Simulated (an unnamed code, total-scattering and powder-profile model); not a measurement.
# A powder scan of Na3Sc

Simulated profile: kinematic lines, pseudo-Voigt shape with a Gaussian part from the instrument and a Lorentzian part 0.9λ/(D cos θ) + 4ε tan θ from the sample; no absorption or asymmetry.

Set-up: Cu Kα1+Kα2 X-rays, λ = 1.5406 Å (Kα1); 5° to 55° in steps of 0.01°; instrument width H² = U tan²θ + V tan θ + W with U = 0.0171, V = -0.0015, W = 0.0063 deg²; strongest peak 3000 counts, Poisson noise, background 1 % of it at low angle. The phase is pure Na3Sc. A made-up structure: cell and coordinates come from a PBE relaxation of a made-up starting structure. Peaks picked from the smoothed scan:

| 2θ (°) | height | FWHM (°) |
| --- | --- | --- |
| 14.318 | 7.3 | 0.112 |
| 21.021 | 11.1 | 0.132 |
| 24.916 | 4.8 | 0.140 |
| 28.849 | 25.8 | 0.143 |
| 30.899 | 25.9 | 0.156 |
| 32.817 | 100.0 | 0.156 |
| 34.178 | 1.3 | 0.149 |
| 40.070 | 2.1 | 0.185 |
| 41.639 | 3.1 | 0.168 |
| 42.776 | 12.6 | 0.190 |
| 49.448 | 0.9 | 0.103 |
| 51.109 | 12.9 | 0.210 |

Picked widths are read at half the prominence, so those of peaks with close neighbours or at the end of the range are artefacts. Each line has a Kα2 partner, which isn't picked apart here.

**Task.** Index the well-separated peaks and refine the cell.

On hexagonal axes (1/d² = 4(h² + hk + k²)/(3a²) + l²/c²) the peaks free of neighbours at other d are 14.318° = 100, 21.021° = 101, 24.916° = 110, 28.849° = 200, 30.899° = 002, 32.817° = 201, 40.070° = 112, 41.639° = 211, 42.776° = 202, 51.109° = 220. Least squares on the picked positions gives a = 7.1420 Å, c = 5.7844 Å, r.m.s. 0.0078° in 2θ. The other picked peaks are weak, overlap or lie at the end of the range, and are left out of the fit. Where Kα1 and Kα2 aren't resolved the maximum lies above the Kα1 position, which biases the cell low.

The simulation used a = 7.1425 Å, c = 5.7862 Å in P6_3/mmc, with crystallites of 200 nm; 17 lines above 0.2 % of the strongest lie in the range and 12 maxima were picked. The fitted edges miss the true ones by up to 0.0018 Å.

In the true structure no condition holds for general hkl: the lattice is primitive. Further conditions: hhl: l=2n (conditions on zones mark glide planes, those on rows screw axes). Absences alone leave P31c, P-31c, P6_3mc, P-62c and P6_3/mmc; intensities must choose among them.

Run time: 10 s on 4 threads of Intel Xeon Platinum 8488C (Sapphire Rapids), shared host (unnamed code, cell relaxation, PBE, Na3Sc, 8 atoms, k-mesh 5×5×5, cutoff 420 eV).

[A formula made up here can match a known compound.]
